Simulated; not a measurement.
# Graphene/graphane periodic stack (74 atoms) under strain

How stiff is graphene/graphane periodic stack (74 atoms)?

Program: an electronic-structure code. Level of theory: Kohn-Sham DFT, PBEsol, PAW (set soft_2), plane waves. Results are calculated unless marked as measured.

## 1. The starting structure

The cell holds 74 atoms: 50 C and 24 H. Cell: a = 8.834 Å, b = 8.834 Å, c = 8.340 Å, α = 90.0°, β = 90.0°, γ = 120.0°. It derives from C and CH. 13 cells of graphene (a = 2.46 Å, strained -0.40 %) and 12 cells of graphane (a = 2.54 Å, +0.40 %) on one hexagonal cell, twist 16.10 deg; facing planes 2.82, 2.84 Å apart; periodic along z; displaced by a Gaussian of 0.01 Å. Regions: layer 1, 26 atoms (26 C); layer 2, 48 atoms (24 C and 24 H).

## 2. Single point at the start

A single point comes first, to see the forces before anything moves.

Input file input.yaml:

```yaml
crystal:
  lattice:
    - [8.8342, 0.0, 0.0]
    - [-4.4171, 7.65064, 0.0]
    - [0.0, 0.0, 8.34]
  atoms:
    - { symbol: C, position: [0.25515, 0.89513, 0.99996] }
    - { symbol: C, position: [0.20566, 0.71752, 0.99917] }
    - { symbol: C, position: [0.3337, 0.66723, 0.00064] }
    - { symbol: C, position: [0.28386, 0.48637, 0.001] }
    - { symbol: C, position: [0.56316, 0.9758, 0.99802] }
    - { symbol: C, position: [0.51312, 0.79449, 0.99837] }
    - { symbol: C, position: [0.17848, 0.12792, 0.00137] }
    - { symbol: C, position: [0.12961, 0.94937, 0.00081] }
    - { symbol: C, position: [0.40853, 0.43524, 0.99944] }
    - { symbol: C, position: [0.35946, 0.25728, 0.9986] }
    - { symbol: C, position: [0.64286, 0.74332, 0.99906] }
    - { symbol: C, position: [0.58806, 0.56419, 0.0005] }
    - { symbol: C, position: [0.87004, 0.04867, 0.00044] }
    - { symbol: C, position: [0.82177, 0.87096, 0.00064] }
    - { symbol: C, position: [0.48672, 0.20385, 0.0002] }
    - { symbol: C, position: [0.43495, 0.0241, 0.99981] }
    - { symbol: C, position: [0.71721, 0.51406, 0.99965] }
    - { symbol: C, position: [0.66768, 0.33352, 0.99893] }
    - { symbol: C, position: [0.94807, 0.82003, 0.99851] }
    - { symbol: C, position: [0.89769, 0.64127, 0.00044] }
    - { symbol: C, position: [0.79714, 0.2828, 0.0] }
    - { symbol: C, position: [0.7413, 0.10222, 0.99975] }
    - { symbol: C, position: [0.0251, 0.59063, 0.99854] }
    - { symbol: C, position: [0.97642, 0.41165, 0.00083] }
    - { symbol: C, position: [0.10345, 0.35964, 0.99966] }
    - { symbol: C, position: [0.05069, 0.17912, 0.00026] }
    - { symbol: C, position: [0.09957, 0.91955, 0.5289] }
    - { symbol: C, position: [0.10059, 0.755, 0.4689] }
    - { symbol: H, position: [0.10301, 0.92117, 0.66018] }
    - { symbol: H, position: [0.09947, 0.75381, 0.33668] }
    - { symbol: C, position: [0.26937, 0.25549, 0.5263] }
    - { symbol: C, position: [0.26729, 0.08744, 0.47241] }
    - { symbol: H, position: [0.26778, 0.25459, 0.65873] }
    - { symbol: H, position: [0.26701, 0.08849, 0.34019] }
    - { symbol: C, position: [0.09891, 0.41966, 0.52474] }
    - { symbol: C, position: [0.09996, 0.25366, 0.47136] }
    - { symbol: H, position: [0.10016, 0.42078, 0.65885] }
    - { symbol: H, position: [0.09794, 0.25305, 0.33913] }
    - { symbol: C, position: [0.26569, 0.75213, 0.52623] }
    - { symbol: C, position: [0.26593, 0.58681, 0.47135] }
    - { symbol: H, position: [0.26725, 0.75414, 0.65859] }
    - { symbol: H, position: [0.26489, 0.58411, 0.33721] }
    - { symbol: C, position: [0.43336, 0.0878, 0.52761] }
    - { symbol: C, position: [0.43341, 0.92092, 0.47065] }
    - { symbol: H, position: [0.43582, 0.08835, 0.65937] }
    - { symbol: H, position: [0.4345, 0.92104, 0.33888] }
    - { symbol: C, position: [0.43434, 0.58795, 0.52704] }
    - { symbol: C, position: [0.43288, 0.41876, 0.47058] }
    - { symbol: H, position: [0.43329, 0.58737, 0.65903] }
    - { symbol: H, position: [0.43373, 0.42103, 0.33694] }
    - { symbol: C, position: [0.60117, 0.91897, 0.52807] }
    - { symbol: C, position: [0.60064, 0.75472, 0.46986] }
    - { symbol: H, position: [0.60172, 0.92133, 0.65905] }
    - { symbol: H, position: [0.60039, 0.75443, 0.33988] }
    - { symbol: C, position: [0.76866, 0.25328, 0.52631] }
    - { symbol: C, position: [0.76722, 0.08864, 0.47172] }
    - { symbol: H, position: [0.7693, 0.25664, 0.66191] }
    - { symbol: H, position: [0.76849, 0.08774, 0.33667] }
    - { symbol: C, position: [0.60159, 0.42251, 0.52584] }
    - { symbol: C, position: [0.59947, 0.25438, 0.47142] }
    - { symbol: H, position: [0.60202, 0.42184, 0.65787] }
    - { symbol: H, position: [0.60085, 0.25506, 0.33729] }
    - { symbol: C, position: [0.76978, 0.75458, 0.52833] }
    - { symbol: C, position: [0.7664, 0.58646, 0.46797] }
    - { symbol: H, position: [0.76697, 0.75362, 0.65851] }
    - { symbol: H, position: [0.7682, 0.58618, 0.33669] }
    - { symbol: C, position: [0.93296, 0.08495, 0.52618] }
    - { symbol: C, position: [0.93204, 0.91984, 0.47038] }
    - { symbol: H, position: [0.93384, 0.08521, 0.66009] }
    - { symbol: H, position: [0.93534, 0.92018, 0.33828] }
    - { symbol: C, position: [0.93393, 0.58817, 0.52751] }
    - { symbol: C, position: [0.93449, 0.42059, 0.47178] }
    - { symbol: H, position: [0.93558, 0.58758, 0.66032] }
    - { symbol: H, position: [0.93456, 0.42009, 0.33854] }
kpoints:
  mp_grid: { grid: [3, 3, 2] }
hamiltonian:
  xc: pbesol
scf:
  occupations: { method: fermi_dirac, width: 0.05 }
output:
  forces: true
```

The run is started by

```console
$ dft run input.yaml --threads 8 --pin off --max-ram 15872MiB --backend cpu --events-out ev --progress --plain --runs-dir out
```

Numbers of over 12 decimals in the logs are rounded to 6 here.

What it wrote:

```text
[...]
Pseudopotentials: kind: paw
Pseudopotential: C, paw, valence charge 4, recommended cutoff 420 eV (normal), C.paw
Pseudopotential: H, paw, valence charge 1, recommended cutoff 420 eV (normal), H.paw
[... 3 lines on functional and potentials left out ...]
Crystal: 74 atoms, lattice volume = 563.678 Å³
Basis set: ecut = 420 eV, 11037 PW (Γ), exchange–correlation on 120×120×120 points (8 copies of the dense FFT grid, shifted against one another)
Bands: 186, of which v1, the nominal top of the filled ones, is band 112 counted from 1 (111 counted from 0)
Symmetry: 1 space group operations
Space group: P1 (ITA 1), of the structure as read, at distance tolerance 8.3e-5 Å
k-points: 10 of 18 (time reversal used)
[... 6 lines on functional and potentials left out ...]
Initial density: superposition of atomic densities (neutral atoms: chi_scale 0, normalization atom), corrected by the library's trained network
Initial wavefunctions: pseudopotential atomic-orbital guess
[...]
SCF iter   1: F=—  HF=-12716.138784 eV  |F-HF|=—  |Δ(HF+E_count)|=         —  Δρ=6.71e-3  dr2=1.15e0  ethr=1.77e-3  ⟨swp⟩=6.0  Hψ=8345  notcnv=0  defer=282
preconditioner: auto → LDOS  [metal: Δε(μ)=0.046 eV  Ē_g=15.976 eV  σ=0.050 eV  W_gap=0.23  n_scr=132 (ndim 8)  ℏωp=23.4 eV  f_vac=0.039  D(μ)=4.05/eV (n_scr^D=20)  β→1.0]
[...]
SCF iter  11: F=—  HF=-12715.607122 eV  |F-HF|=—  |Δ(HF+E_count)|=   7.60e-7  Δρ=2.78e-6  dr2=1.70e-7  ethr=1.07e-9  ⟨swp⟩=2.0  Hψ=1947  notcnv=0  defer=662
SCF iter  12: F=-12715.607122 eV  HF=-12715.607122 eV  |F-HF|=2.48e-9  |Δ(HF+E_count)|=   5.35e-8  Δρ=7.74e-7  dr2=4.33e-9  ethr=4.46e-11  ⟨swp⟩=4.0  Hψ=5037  notcnv=0
SCF 1 converged in 12 iterations: F = -12715.607122 eV  dr2 = 4.33e-9
[...]
SCF converged after 12 iterations
Free energy (F): -12715.607122 eV
Harris-Foulkes:  -12715.607122 eV  (|F-HF|=2.48e-9)
Internal energy: -12715.576414 eV  (E = F + TS)
E sigma→0 (E₀):  -12715.591768 eV
Entropy (-TS):   -0.030708 eV (-0.415 meV/atom)
Fermi energy:    4.817788 eV
--- Per-component energies (eV) ---
[...]
Σ components = -12715.607122   (vs F -12715.607122, Δ=0.00e0)
--- Forces (eV/Å), atoms counted from 1 ---
  atom   1  C      0.12306218     0.79905266     0.00021248
  atom   2  C     -0.43213928    -0.21648605     0.03196000
  atom   3  C      0.55686872    -0.52018171    -0.12058910
  atom   4  C     -1.46195087     0.54123045    -0.12150755
[...]
atom  74  H     -0.07038886     0.04424508    -0.08824230
  max |Σ_I F_I| component: 6.54e-6 eV/Å
```

The job ended after 19 s (8 threads of Arm Neoverse V1, shared host; peak memory 3.8 GiB).

The column dr2 measures how far the density is from self-consistency, as an energy; F and HF (Harris–Foulkes) agree once it is small.

The r.m.s. force at the start is 0.48 eV/Å.

## 3. Cell and atoms relaxed

Cell and atoms are freed together, to release stress as well as forces.

Input file input.yaml:

```yaml
crystal:
  lattice:
    - [8.8342, 0.0, 0.0]
    - [-4.4171, 7.65064, 0.0]
    - [0.0, 0.0, 8.34]
  atoms:
    [... the 74 atom lines of step 2 ...]
kpoints:
  mp_grid: { grid: [3, 3, 2] }
hamiltonian:
  xc: pbesol
scf:
  occupations: { method: fermi_dirac, width: 0.05 }
output:
  forces: true
relax:
  f_tol: 0.05
  max_steps: 150
  cell: {}
```

What it wrote:

```text
[...]
Crystal: 74 atoms, lattice volume = 563.678 Å³
Basis set: ecut = 420 eV, 11037 PW (Γ), exchange–correlation on 120×120×120 points (8 copies of the dense FFT grid, shifted against one another)
Bands: 186, of which v1, the nominal top of the filled ones, is band 112 counted from 1 (111 counted from 0)
Symmetry: 1 space group operations
[...]
k-points: 10 of 18 (time reversal used)
[...]
SCF iter   1: F=—  HF=-12716.138784 eV  |F-HF|=—  |Δ(HF+E_count)|=         —  Δρ=6.71e-3  dr2=1.15e0  ethr=1.77e-3  ⟨swp⟩=6.0  Hψ=8345  notcnv=0  defer=282
[...]
SCF iter  12: F=-12715.607122 eV  HF=-12715.607122 eV  |F-HF|=2.52e-9  |Δ(HF+E_count)|=   5.45e-8  Δρ=7.81e-7  dr2=4.36e-9  ethr=4.46e-11  ⟨swp⟩=4.0  Hψ=5037  notcnv=0
SCF 1 converged in 12 iterations: F = -12715.607122 eV  dr2 = 4.36e-9
[...]
relax step   1: F+E_penalty+E_count = -12715.60712211 eV  Δ(F+E_penalty+E_count) = +0.000e0 eV  max|allowed force component| = 1.880e0 eV/Å  Δτ_max = 0.0000 Å  P = -0.603 GPa  Ω = 563.678 Å³  (12 SCF iters, dr2 threshold 1.00e-7 eV, accepted)
[... from here on, the SCF cycles and remarks between the steps are left out ...]
relax step   2: F+E_penalty+E_count = -12715.89004934 eV  Δ(F+E_penalty+E_count) = -2.829e-1 eV  max|allowed force component| = 6.812e-1 eV/Å  Δτ_max = 0.0664 Å  P = -0.466 GPa  Ω = 579.816 Å³  energy of the carried Pulay correction = -5.419e-2 eV  (7 SCF iters, dr2 threshold 7.40e-6 eV, accepted)
relax step   3: F+E_penalty+E_count = -12715.98210175 eV  Δ(F+E_penalty+E_count) = -9.205e-2 eV  max|allowed force component| = 4.276e-2 eV/Å  Δτ_max = 0.0272 Å  P = +0.036 GPa  Ω = 573.374 Å³  energy of the carried Pulay correction = -3.275e-2 eV  (6 SCF iters, dr2 threshold 7.40e-6 eV, accepted)
relax step   4: F+E_penalty+E_count = -12715.97496434 eV  Δ(F+E_penalty+E_count) = +7.137e-3 eV  max|allowed force component| = 1.003e-2 eV/Å  Δτ_max = 0.0075 Å  P = -0.020 GPa  Ω = 575.875 Å³  energy of the carried Pulay correction = -4.110e-2 eV  (7 SCF iters, dr2 threshold 1.24e-7 eV, accepted)
relax step   5: F+E_penalty+E_count = -12715.97625315 eV  Δ(F+E_penalty+E_count) = -1.289e-3 eV  max|allowed force component| = 6.771e-4 eV/Å  Δτ_max = 0.0011 Å  P = -0.001 GPa  Ω = 575.523 Å³  energy of the carried Pulay correction = -3.993e-2 eV  (6 SCF iters, dr2 threshold 2.89e-8 eV, accepted)
relax step   6: F+E_penalty+E_count = -12716.02541977 eV  Δ(F+E_penalty+E_count) = -4.917e-2 eV  max|allowed force component| = 3.683e-3 eV/Å  Δτ_max = 0.0000 Å  P = +0.100 GPa  Ω = 575.523 Å³  stress off target by 2.06e-1 GPa  SCF on the basis re-selected at this cell (its energy is not comparable with the rows above)  (6 SCF iters)
relax step   7: F+E_penalty+E_count = -12716.01456545 eV  Δ(F+E_penalty+E_count) = +1.085e-2 eV  max|allowed force component| = 9.993e-3 eV/Å  Δτ_max = 0.0110 Å  P = +0.029 GPa  Ω = 580.266 Å³  energy of the carried Pulay correction = -1.532e-2 eV  (7 SCF iters, dr2 threshold 1.06e-7 eV, accepted)
relax step   8: F+E_penalty+E_count = -12716.00664756 eV  Δ(F+E_penalty+E_count) = +7.918e-3 eV  max|allowed force component| = 2.151e-3 eV/Å  Δτ_max = 0.0062 Å  P = +0.008 GPa  Ω = 582.875 Å³  energy of the carried Pulay correction = -2.392e-2 eV  (7 SCF iters, dr2 threshold 1.25e-8 eV, accepted)
relax step   9: F+E_penalty+E_count = -12716.03125358 eV  Δ(F+E_penalty+E_count) = -2.461e-2 eV  max|allowed force component| = 2.703e-3 eV/Å  Δτ_max = 0.0000 Å  P = +0.039 GPa  Ω = 582.875 Å³  stress off target by 9.29e-2 GPa  SCF on the basis re-selected at this cell (its energy is not comparable with the rows above)  (6 SCF iters)
relax step  10: F+E_penalty+E_count = -12716.02224527 eV  Δ(F+E_penalty+E_count) = +9.008e-3 eV  max|allowed force component| = 2.561e-3 eV/Å  Δτ_max = 0.0070 Å  P = +0.014 GPa  Ω = 585.950 Å³  energy of the carried Pulay correction = -1.003e-2 eV  (7 SCF iters, dr2 threshold 2.16e-8 eV, accepted)
relax step  11: F+E_penalty+E_count = -12716.03190846 eV  Δ(F+E_penalty+E_count) = -9.663e-3 eV  max|allowed force component| = 2.152e-3 eV/Å  Δτ_max = 0.0000 Å  P = +0.021 GPa  Ω = 585.950 Å³  stress off target by 6.72e-2 GPa  SCF on the basis re-selected at this cell (its energy is not comparable with the rows above)  (6 SCF iters)
relax step  12: F+E_penalty+E_count = -12716.02516756 eV  Δ(F+E_penalty+E_count) = +6.741e-3 eV  max|allowed force component| = 3.005e-3 eV/Å  Δτ_max = 0.0046 Å  P = +0.002 GPa  Ω = 588.111 Å³  energy of the carried Pulay correction = -7.123e-3 eV  (7 SCF iters, dr2 threshold 1.13e-8 eV, accepted)
relax step  13: F+E_penalty+E_count = -12716.03276171 eV  Δ(F+E_penalty+E_count) = -7.594e-3 eV  max|allowed force component| = 3.430e-3 eV/Å  Δτ_max = 0.0000 Å  P = +0.006 GPa  Ω = 588.111 Å³  stress off target by 6.72e-3 GPa  SCF on the basis re-selected at this cell (its energy is not comparable with the rows above)  (6 SCF iters)
[...]
SCF converged after 6 iterations
Free energy (F): -12716.032762 eV
[...]
Internal energy: -12716.001960 eV  (E = F + TS)
E sigma→0 (E₀):  -12716.017361 eV
Entropy (-TS):   -0.030802 eV (-0.416 meV/atom)
Fermi energy:    4.494746 eV
[...]
--- Forces (eV/Å), atoms counted from 1 ---
  atom   1  C      0.00012998     0.00017660    -0.00010086
  atom   2  C      0.00007910    -0.00014807     0.00000837
  atom   3  C      0.00022001     0.00002207    -0.00010207
  atom   4  C     -0.00035950    -0.00002584     0.00010145
  atom   5  C      0.00025039    -0.00005729     0.00009732
  atom   6  C      0.00004044     0.00027467     0.00002662
  atom   7  C     -0.00027052     0.00005720    -0.00010054
  atom   8  C     -0.00026243    -0.00008816     0.00019242
  atom   9  C      0.00017038     0.00006788    -0.00018150
  atom  10  C      0.00001664    -0.00023411     0.00016501
  atom  11  C     -0.00039995    -0.00004900    -0.00006409
  atom  12  C      0.00016675     0.00018103     0.00010622
  atom  13  C     -0.00013766     0.00013599     0.00020107
  atom  14  C     -0.00028968     0.00006854     0.00002373
[...]
atom  73  H     -0.00001642    -0.00008978    -0.00302337
  atom  74  H     -0.00002166     0.00004288     0.00310476
  max |Σ_I F_I| component: 1.56e-6 eV/Å
--- Stress (GPa, compression-positive) ---
        0.005293       0.000233       0.000163
        0.000232       0.004718      -0.000022
        0.000164      -0.000022       0.006699
  P = ⅓ Tr σ = 0.0056 GPa (0.056 kbar)
--- Relaxed structure (9 steps of the walk, 9 accepted, 4 SCFs on fresh bases) ---
  F+E_penalty+E_count = -12716.03276171 eV   max|allowed force component| = 3.430e-3 eV/Å   (the final SCF, on the basis selected at the relaxed cell)
  cell:  # Å, volume = 588.1114 Å³
    - [8.818342, -3.909172162162592e-6, 0.00295549]
    - [-4.409174, 7.636922, -0.00201593]
    - [0.00279015, -0.000586677, 8.732819]
  atoms:
    - { symbol: C, position: [0.256402, 0.897390, 0.999452] }
    - { symbol: C, position: [0.205120, 0.717904, 0.999320] }
    - { symbol: C, position: [0.333329, 0.666621, -0.000940809] }
    - { symbol: C, position: [0.282045, 0.487129, -0.00107014] }
[...]
- { symbol: H, position: [0.934089, 0.420511, 0.345549] }
```

It took 4.1 min on 8 threads; peak memory 4 GiB; 32 min of CPU time.

The relaxation converged after 9 steps, with a largest force component of 0.0034 eV/Å.

[end of part 1 of 3]

[Logs are printed without paths, hosts, clocks, repeated set-up lines and the standing remarks that a program may print on its own settings, such as how far it seeks lower states.]

[Hosts, paths, dates, database ids (printed as entryN), source tags and the programs' standing remarks are cut or masked in the printed files.]
